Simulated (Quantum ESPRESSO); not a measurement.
# Strain and the band edges of Mg2SO (invented, alpha-NaFeO2 type)

Aim: how do the band edges of Mg2SO (invented, alpha-NaFeO2 type) move and split under small strains? The cell was relaxed beforehand at this level; its volume lies 6.1 % over that of the starting entry.

Method: DFT PBE, scalar-relativistic, plane waves, GBRV ultrasoft pseudopotentials, in Quantum ESPRESSO 7.5.

### Step 1. The structure

The structure is trigonal, space group R-3m (No. 166). Conventional cell: a = 3.365 Å, b = 3.365 Å, c = 16.636 Å, α = 90.00°, β = 90.00°, γ = 120.00°. Nearest to O lie 6 Mg at 2.28 Å. S has 6 Mg at 2.50 Å nearest. Mg has 3 O at 2.28 Å and 3 S at 2.50 Å nearest. Farther neighbours and most contacts between anions are not listed.

### Step 2. Ground state

The self-consistent density of the unstrained cell, on which its band runs build.

Contents of scf.in:

```
&control
   calculation = 'scf'
   prefix = 'x'
   outdir = './tmp'
   pseudo_dir = './pseudo'
   tprnfor = .true.
   tstress = .true.
/
&system
   ibrav = 0
   nat = 4
   ntyp = 3
   ecutwfc = 45.0
   ecutrho = 270.0
   occupations = 'fixed'
   nbnd = 18
/
&electrons
   conv_thr = 1.0d-12
   mixing_beta = 0.7
   electron_maxstep = 100
/
ATOMIC_SPECIES
 O      15.9990  O.upf
 S      32.0600  S.upf
 Mg     24.3050  Mg.upf
CELL_PARAMETERS angstrom
     1.682589007    0.971443216    5.545207388
    -1.682589007    0.971443216    5.545207388
     0.000000000   -1.942886432    5.545207388
ATOMIC_POSITIONS crystal
 O      0.000000000   0.000000000   0.000000000
 S      0.500000000   0.500000000   0.500000000
 Mg     0.261461713   0.261461713   0.261461713
 Mg     0.738538287   0.738538287   0.738538287
K_POINTS automatic
 9 9 9 0 0 0
```

Command:

```bash
$ OMP_NUM_THREADS=1 mpirun -n 4 pw.x -nk 4 -in scf.in > scf.out
```

The program printed:

```text
Program PWSCF v.7.5

     This program is part of the open-source Quantum ESPRESSO suite
     for quantum simulation of materials; please cite
         "P. Giannozzi et al., J. Phys.:Condens. Matter 21 395502 (2009);
         "P. Giannozzi et al., J. Phys.:Condens. Matter 29 465901 (2017);
         "P. Giannozzi et al., J. Chem. Phys. 152 154105 (2020);
     in publications or presentations arising from this work. More details at

     Message from routine setup:
[...]
Total force =     0.000012     Total SCF correction =     0.000001

     Computing stress (Cartesian axis) and pressure

          total   stress  (Ry/bohr**3)                   (kbar)     P=       -0.43
  -0.00000272  -0.00000000  -0.00000000           -0.40       -0.00       -0.00
   0.00000000  -0.00000272  -0.00000000            0.00       -0.40       -0.00
   0.00000000  -0.00000000  -0.00000335            0.00       -0.00       -0.49

     Writing all to output data dir ./tmp/x.save/ :
     XML data file, charge density, pseudopotentials, collected wavefunctions

   JOB DONE.
[key lines of the parts left out:]
!    total energy              =    -307.44118358 Ry
convergence has been achieved in  12 iterations
```

It took 41 s on 4 MPI ranks of Arm Neoverse V1, shared host; peak memory 0.11 GiB.

Numbers from this step:

| Item | Value |
| --- | --- |
| free energy | -4182.9504 eV |
| energy per atom | -1045.7376 eV |
| volume per atom | 13.60 Å³ |
| pressure | -0.04300 GPa |
| gap on the ground-state mesh | 0.9661 eV |

At this level the gap is 0.97 eV on the k-mesh of the self-consistent run, which can miss the band edges.

### Step 3. Effective masses

Central differences along 13 directions give the curvature at each extremum. Two step lengths are used, which the caption names.

Contents of bands.in:

```
&control
  verbosity = 'high'
   calculation = 'bands'
   prefix = 'x'
   outdir = './tmp'
   pseudo_dir = './pseudo'
/
&system
  nbnd = 26
   ibrav = 0
   nat = 4
   ntyp = 3
   ecutwfc = 45.0
   ecutrho = 270.0
   occupations = 'fixed'
/
&electrons
  diago_full_acc = .true.
  diago_thr_init = 1.0d-9
   conv_thr = 1.0d-12
   mixing_beta = 0.7
   electron_maxstep = 100
/
ATOMIC_SPECIES
 O      15.9990  O.upf
 S      32.0600  S.upf
 Mg     24.3050  Mg.upf
CELL_PARAMETERS angstrom
     1.682589007    0.971443216    5.545207388
    -1.682589007    0.971443216    5.545207388
     0.000000000   -1.942886432    5.545207388
ATOMIC_POSITIONS crystal
 O      0.000000000   0.000000000   0.000000000
 S      0.500000000   0.500000000   0.500000000
 Mg     0.261461713   0.261461713   0.261461713
 Mg     0.738538287   0.738538287   0.738538287
K_POINTS crystal
 106
   0.000000000  0.000000000  0.000000000 1
   0.002142339 -0.002142339  0.000000000 1
   0.001236880  0.001236880 -0.002473760 1
   0.007060377  0.007060377  0.007060377 1
   0.002389469 -0.000640256 -0.001749212 1
   0.000640256 -0.002389469  0.001749212 1
   0.006507303  0.003477578  0.004992441 1
  -0.003477578 -0.006507303 -0.004992441 1
      [... 98 more points cut here ...]
```

Command:

```bash
$ OMP_NUM_THREADS=1 mpirun -n 4 pw.x -nk 4 -in bands.in > bands.out
```

The program printed:

```text
[banner, memory and clock lines left out]
Program PWSCF v.7.5

     Atomic positions and unit cell read from directory:
     ./tmp/x.save/

     Message from routine setup:
     using ibrav=0 with symmetry is DISCOURAGED, use correct ibrav instead

     G-vector sticks info

     bravais-lattice index     =            0
     lattice parameter (alat)  =      11.1035  a.u.
     unit-cell volume          =     366.9958 (a.u.)^3
     number of atoms/cell      =            4
     number of atomic types    =            3
     number of electrons       =        32.00
[...]
k = 0.0075 0.0000-0.0000 (  1889 PWs)   bands (ev):

[...]
k = 0.0000 0.0075 0.0000 (  1889 PWs)   bands (ev):

[...]
k =-0.0000 0.0000 0.0075 (  1889 PWs)   bands (ev):

[...]
20.3977  21.1863

     [... levels at further points cut ...]
          k = 0.0162-0.0162-0.0162 (  1881 PWs)   bands (ev):

[...]
-10.0245  -5.1250   2.0376   5.1330   5.1376   6.4211   8.0075   8.0165
     8.9979  13.8955  16.2892  16.3031  17.3279  17.3765  17.3960  18.1055
    20.4183  21.1583

     XML data file, pseudopotentials, collected wavefunctions
```

It took 28 s on 4 MPI ranks; peak memory 0.08 GiB.

This step gave:

```yaml
gap: 0.9662 eV
least_direct_gap_at_the_extrema: 0.9662 eV
```

Principal masses from central differences at 0.008 and 0.03 1/Å; none where several bands meet, where no mass tensor could be fitted or where the gap at the point is too small for a parabola; 0.04 and 0.08 1/Å away from Γ, extrapolated to zero step, since the plane-wave count jumps with k. Band extrema:

```tsv
band	point	k1	k2	k3	valleys in the zone	degeneracy	E - E_VBM (eV)	direct gap there (eV)	m1 (m_e)	m2 (m_e)	m3 (m_e)	DOS mass of one valley (m_e)	conductivity mass (m_e)	non-parabolicity (1/eV)
conduction	Γ	0	0	0	1	1	0.9662	0.9662	0.212	0.304	0.304	0.27	0.266	-
valence	Γ	0	0	0	1	2	0	0.9662	-	-	-	-	-	-
```

The refined gap is 0.966 eV, within a few meV of the value on the ground-state mesh.

### Step 4. Ground state of the strained cell: uniform, +1 %

Uniform scaling of the cell gives the volume potentials and the stiffness against it.

The cell differs from the one that the last finished run ended in (a 5.876 → 5.934 Å, b 5.876 → 5.934 Å, c 5.876 → 5.934 Å).

Contents of relax.in:

```
&control
   calculation = 'relax'
   prefix = 'x'
   outdir = './tmp'
   pseudo_dir = './pseudo'
   tprnfor = .true.
   tstress = .true.
   forc_conv_thr = 1.5d-04
   etot_conv_thr = 1.0d-06
   nstep = 40
/
&system
   ibrav = 0
   nat = 4
   ntyp = 3
   ecutwfc = 45.0
   ecutrho = 270.0
   occupations = 'fixed'
   nbnd = 18
/
&electrons
   conv_thr = 1.0d-10
   mixing_beta = 0.7
   electron_maxstep = 100
/
&ions
/
ATOMIC_SPECIES
 O      15.9990  O.upf
 S      32.0600  S.upf
 Mg     24.3050  Mg.upf
CELL_PARAMETERS angstrom
     1.699414897    0.981157648    5.600659462
    -1.699414897    0.981157648    5.600659462
     0.000000000   -1.962315296    5.600659462
ATOMIC_POSITIONS crystal
 O      0.000000000   0.000000000   0.000000000
 S      0.500000000   0.500000000   0.500000000
 Mg     0.261461713   0.261461713   0.261461713
 Mg     0.738538287   0.738538287   0.738538287
K_POINTS automatic
 6 6 6 0 0 0
```

Command:

```bash
$ OMP_NUM_THREADS=1 mpirun -n 4 pw.x -nk 4 -in relax.in > relax.out
```

The program printed:

```text
[banner, memory and clock lines left out]
Program PWSCF v.7.5

     Message from routine setup:
     using ibrav=0 with symmetry is DISCOURAGED, use correct ibrav instead

     G-vector sticks info

     bravais-lattice index     =            0
     lattice parameter (alat)  =      11.2145  a.u.
     unit-cell volume          =     378.1162 (a.u.)^3
     number of atoms/cell      =            4
     number of atomic types    =            3
     number of electrons       =        32.00
[...]
bfgs converged in   5 scf cycles and   4 bfgs steps
     (criteria: energy <  1.0E-06 Ry, force <  1.5E-04 Ry/Bohr)

     End of BFGS Geometry Optimization

     Final energy             =    -307.4399255599 Ry

     File ./tmp/x.bfgs deleted, as requested
Begin final coordinates

ATOMIC_POSITIONS (crystal)
[...]
Mg               0.2612449403        0.2612449403        0.2612449403
Mg               0.7387550597        0.7387550597        0.7387550597
End final coordinates

     XML data file, charge density, pseudopotentials, collected wavefunctions
[key lines of the parts left out:]
!    total energy              =    -307.43992556 Ry
convergence has been achieved in   3 iterations
```

Elapsed: 48 s, on 4 MPI ranks; peak memory 0.14 GiB; 3.2 min of CPU time.

No atom moved by 0.005 Å in the relaxation.

### Step 5. Strained cell: uniform, +1 %

The levels at the band extrema in this cell.

Contents of bands.in:

```
&control
  verbosity = 'high'
   calculation = 'bands'
   prefix = 'x'
   outdir = './tmp'
   pseudo_dir = './pseudo'
/
&system
  nbnd = 24
   ibrav = 0
   nat = 4
   ntyp = 3
   ecutwfc = 45.0
   ecutrho = 270.0
   occupations = 'fixed'
/
&electrons
  diago_full_acc = .true.
  diago_thr_init = 1.0d-9
   conv_thr = 1.0d-10
   mixing_beta = 0.7
   electron_maxstep = 100
/
ATOMIC_SPECIES
 O      15.9990  O.upf
 S      32.0600  S.upf
 Mg     24.3050  Mg.upf
CELL_PARAMETERS angstrom
     1.699414897    0.981157648    5.600659462
    -1.699414897    0.981157648    5.600659462
     0.000000000   -1.962315296    5.600659462
ATOMIC_POSITIONS crystal
 O      0.000000000   0.000000000   0.000000000
 S      0.500000000   0.500000000   0.500000000
 Mg     0.261244940   0.261244940   0.261244940
 Mg     0.738755060   0.738755060   0.738755060
K_POINTS crystal
 2
   0.000000000  0.000000000  0.000000000 1
   0.000000000  0.000000000  0.000000000 1
```

Command:

```bash
$ OMP_NUM_THREADS=1 mpirun -n 4 pw.x -nk 4 -in bands.in > bands.out
```

The program printed:

```text
[banner, memory and clock lines left out]
Program PWSCF v.7.5

     Atomic positions and unit cell read from directory:
     ./tmp/x.save/

     Message from routine setup:
     using ibrav=0 with symmetry is DISCOURAGED, use correct ibrav instead

     Message from routine divide_et_impera:
     suboptimal parallelization: some nodes have no k-points

     G-vector sticks info

     bravais-lattice index     =            0
     lattice parameter (alat)  =      11.2145  a.u.
     unit-cell volume          =     378.1162 (a.u.)^3
     number of atoms/cell      =            4
[...]
End of band structure calculation

          k = 0.0000 0.0000 0.0000 (  1919 PWs)   bands (ev):

   -67.6983 -67.6961 -34.4847 -34.4619 -34.4579 -34.4579 -34.4539 -34.4539
   -10.2094  -5.3628   1.8412   4.8966   4.8966   6.1105   7.6160   7.6160
     8.5282  13.3516  15.8642  15.8642  16.9201  16.9828  16.9828  17.4173

          k = 0.0000 0.0000 0.0000 (  1919 PWs)   bands (ev):

   -67.6983 -67.6961 -34.4847 -34.4619 -34.4579 -34.4579 -34.4539 -34.4539
   -10.2094  -5.3628   1.8412   4.8966   4.8966   6.1105   7.6160   7.6160
     8.5282  13.3516  15.8642  15.8642  16.9201  16.9828  16.9828  17.4173

     XML data file, pseudopotentials, collected wavefunctions
```

Elapsed: 2.1 s, on 4 MPI ranks; peak memory 0.14 GiB.

From the highest filled level of the list; bands 1 to 16 are filled. Levels at the listed points:

```tsv
k1	k2	k3	band 14 (eV)	band 15 (eV)	band 16 (eV)	band 17 (eV)	band 18 (eV)	band 19 (eV)
0	0	0	-1.506	0	0	0.9122	5.736	8.248
0	0	0	-1.506	0	0	0.9122	5.736	8.248
```

### Step 6. Ground state of the strained cell: uniform, -1 %

The same strain reversed: the difference of the two runs gives the linear term.

The cell differs from the one that the last finished run ended in (a 5.934 → 5.817 Å, b 5.934 → 5.817 Å, c 5.934 → 5.817 Å).

relax.in, as its differences from that of step 4:

```diff
@@ -32,5 +32,5 @@
 CELL_PARAMETERS angstrom
-     1.699414897    0.981157648    5.600659462
-    -1.699414897    0.981157648    5.600659462
-     0.000000000   -1.962315296    5.600659462
+     1.665763117    0.961728784    5.489755314
+    -1.665763117    0.961728784    5.489755314
+     0.000000000   -1.923457568    5.489755314
 ATOMIC_POSITIONS crystal
```

Command:

```bash
$ OMP_NUM_THREADS=1 mpirun -n 4 pw.x -nk 4 -in relax.in > relax.out
```

The program printed:

```text
[banner, memory and clock lines left out]
Program PWSCF v.7.5

     Message from routine setup:
     using ibrav=0 with symmetry is DISCOURAGED, use correct ibrav instead

     G-vector sticks info

     bravais-lattice index     =            0
     lattice parameter (alat)  =      10.9925  a.u.
     unit-cell volume          =     356.0957 (a.u.)^3
     number of atoms/cell      =            4
     number of atomic types    =            3
     number of electrons       =        32.00
[...]
bfgs converged in   5 scf cycles and   4 bfgs steps
     (criteria: energy <  1.0E-06 Ry, force <  1.5E-04 Ry/Bohr)

     End of BFGS Geometry Optimization

     Final energy             =    -307.4397420871 Ry

     File ./tmp/x.bfgs deleted, as requested
Begin final coordinates

ATOMIC_POSITIONS (crystal)
[...]
Mg               0.2616699539        0.2616699539        0.2616699539
Mg               0.7383300461        0.7383300461        0.7383300461
End final coordinates

     XML data file, charge density, pseudopotentials, collected wavefunctions
[key lines of the parts left out:]
!    total energy              =    -307.43974209 Ry
convergence has been achieved in   3 iterations
```

Wall time 46 s (4 MPI ranks); peak memory 0.14 GiB; 3 min of CPU time.

No atom moved by 0.005 Å in the relaxation.

### Step 7. Strained cell: uniform, -1 %

bands.in, as its differences from that of step 5:

```diff
@@ -28,5 +28,5 @@
 CELL_PARAMETERS angstrom
-     1.699414897    0.981157648    5.600659462
-    -1.699414897    0.981157648    5.600659462
-     0.000000000   -1.962315296    5.600659462
+     1.665763117    0.961728784    5.489755314
+    -1.665763117    0.961728784    5.489755314
+     0.000000000   -1.923457568    5.489755314
 ATOMIC_POSITIONS crystal
@@ -34,4 +34,4 @@
  S      0.500000000   0.500000000   0.500000000
- Mg     0.261244940   0.261244940   0.261244940
- Mg     0.738755060   0.738755060   0.738755060
+ Mg     0.261669954   0.261669954   0.261669954
+ Mg     0.738330046   0.738330046   0.738330046
 K_POINTS crystal
```

Command:

```bash
$ OMP_NUM_THREADS=1 mpirun -n 4 pw.x -nk 4 -in bands.in > bands.out
```

The program printed:

```text
[banner, memory and clock lines left out]
Program PWSCF v.7.5

     Atomic positions and unit cell read from directory:
     ./tmp/x.save/

     Message from routine setup:
     using ibrav=0 with symmetry is DISCOURAGED, use correct ibrav instead

     Message from routine divide_et_impera:
     suboptimal parallelization: some nodes have no k-points

     G-vector sticks info

     bravais-lattice index     =            0
     lattice parameter (alat)  =      10.9925  a.u.
     unit-cell volume          =     356.0957 (a.u.)^3
     number of atoms/cell      =            4
[...]
End of band structure calculation

          k = 0.0000 0.0000 0.0000 (  1817 PWs)   bands (ev):

   -66.8610 -66.8579 -33.6564 -33.6261 -33.6223 -33.6223 -33.6169 -33.6169
    -9.8328  -4.8762   2.2363   5.3915   5.3915   6.7596   8.4425   8.4425
     9.4601  14.4432  16.7448  16.7448  17.7944  17.8209  17.8209  18.7751

          k = 0.0000 0.0000 0.0000 (  1817 PWs)   bands (ev):

   -66.8610 -66.8579 -33.6564 -33.6261 -33.6223 -33.6223 -33.6169 -33.6169
    -9.8328  -4.8762   2.2363   5.3915   5.3915   6.7596   8.4425   8.4425
     9.4601  14.4432  16.7448  16.7448  17.7944  17.8209  17.8209  18.7751

     XML data file, pseudopotentials, collected wavefunctions
```

It took 2.2 s on 4 MPI ranks; peak memory 0.14 GiB; 8.3 s of CPU time.

From the highest filled level of the list; bands 1 to 16 are filled. Levels at the listed points:

```tsv
k1	k2	k3	band 14 (eV)	band 15 (eV)	band 16 (eV)	band 17 (eV)	band 18 (eV)	band 19 (eV)
0	0	0	-1.683	0	0	1.018	6.001	8.302
0	0	0	-1.683	0	0	1.018	6.001	8.302
```

### Step 8. Ground state of the strained cell: along x, +1 %

A stretch along x gives the potentials and stresses for that axis.

The cell differs from the one that the last finished run ended in (a 5.817 → 5.881 Å, b 5.817 → 5.881 Å, c 5.817 → 5.876 Å, γ 33.3 → 33.6°).

relax.in, as its differences from that of step 6:

```diff
@@ -32,5 +32,5 @@
 CELL_PARAMETERS angstrom
-     1.665763117    0.961728784    5.489755314
-    -1.665763117    0.961728784    5.489755314
-     0.000000000   -1.923457568    5.489755314
+     1.699414897    0.971443216    5.545207388
+    -1.699414897    0.971443216    5.545207388
+     0.000000000   -1.942886432    5.545207388
 ATOMIC_POSITIONS crystal
```

Command:

```bash
$ OMP_NUM_THREADS=1 mpirun -n 4 pw.x -nk 4 -in relax.in > relax.out
```

The program printed:

```text
[banner, memory and clock lines left out]
Program PWSCF v.7.5

     Message from routine setup:
     using ibrav=0 with symmetry is DISCOURAGED, use correct ibrav instead

     G-vector sticks info

     bravais-lattice index     =            0
     lattice parameter (alat)  =      11.1127  a.u.
     unit-cell volume          =     370.6658 (a.u.)^3
     number of atoms/cell      =            4
     number of atomic types    =            3
     number of electrons       =        32.00
[...]
bfgs converged in   9 scf cycles and   8 bfgs steps
     (criteria: energy <  1.0E-06 Ry, force <  1.5E-04 Ry/Bohr)

     End of BFGS Geometry Optimization

     Final energy             =    -307.4407577785 Ry

     File ./tmp/x.bfgs deleted, as requested
Begin final coordinates

ATOMIC_POSITIONS (crystal)
[...]
Mg               0.2592198101        0.2592198101        0.2657019685
Mg               0.7407801899        0.7407801899        0.7342980315
End final coordinates

     XML data file, charge density, pseudopotentials, collected wavefunctions
[key lines of the parts left out:]
!    total energy              =    -307.44075778 Ry
convergence has been achieved in   6 iterations
```

The job ended after 2.8 min (4 MPI ranks; peak memory 0.14 GiB).

Step by step:

```tsv
step	energy less that of the first step (eV)	largest force (eV/Å)
1	0.0000	0.0503
2	-0.0001	0.0448
3	-0.0002	0.0396
4	-0.0003	0.0326
5	-0.0005	0.0238
6	-0.0006	0.0149
7	-0.0006	0.0112
8	-0.0006	0.0075
9	-0.0006	0.0010
```

The atoms that moved most (Å):

```tsv
atom	dx	dy	dz	length
Mg3	0.000	-0.013	-0.001	0.013
Mg4	0.000	0.013	0.001	0.013
```

The relaxed structure:

```
CELL_PARAMETERS angstrom
1.69941 0.97144 5.54521
-1.69941 0.97144 5.54521
0.00000 -1.94289 5.54521
ATOMIC_POSITIONS crystal
O 0.00000 0.00000 0.00000
S 0.50000 0.50000 0.50000
Mg 0.25922 0.25922 0.26570
Mg 0.74078 0.74078 0.73430
```

From the first step to the last the energy fell by 0.001 eV, and the largest move was 0.013 Å (Mg3 and 1 other atom alike).

[end of part 1 of 2]

[Launcher and loader lines and one remark on files are left out of these logs.]

[Logs are printed without paths, hosts, clocks, repeated set-up lines and the standing remarks that a program may print on its own settings, such as how far it seeks lower states.]

[Hosts, paths, dates, database ids (printed as entryN), source tags and the programs' standing remarks are cut or masked in the printed files.]
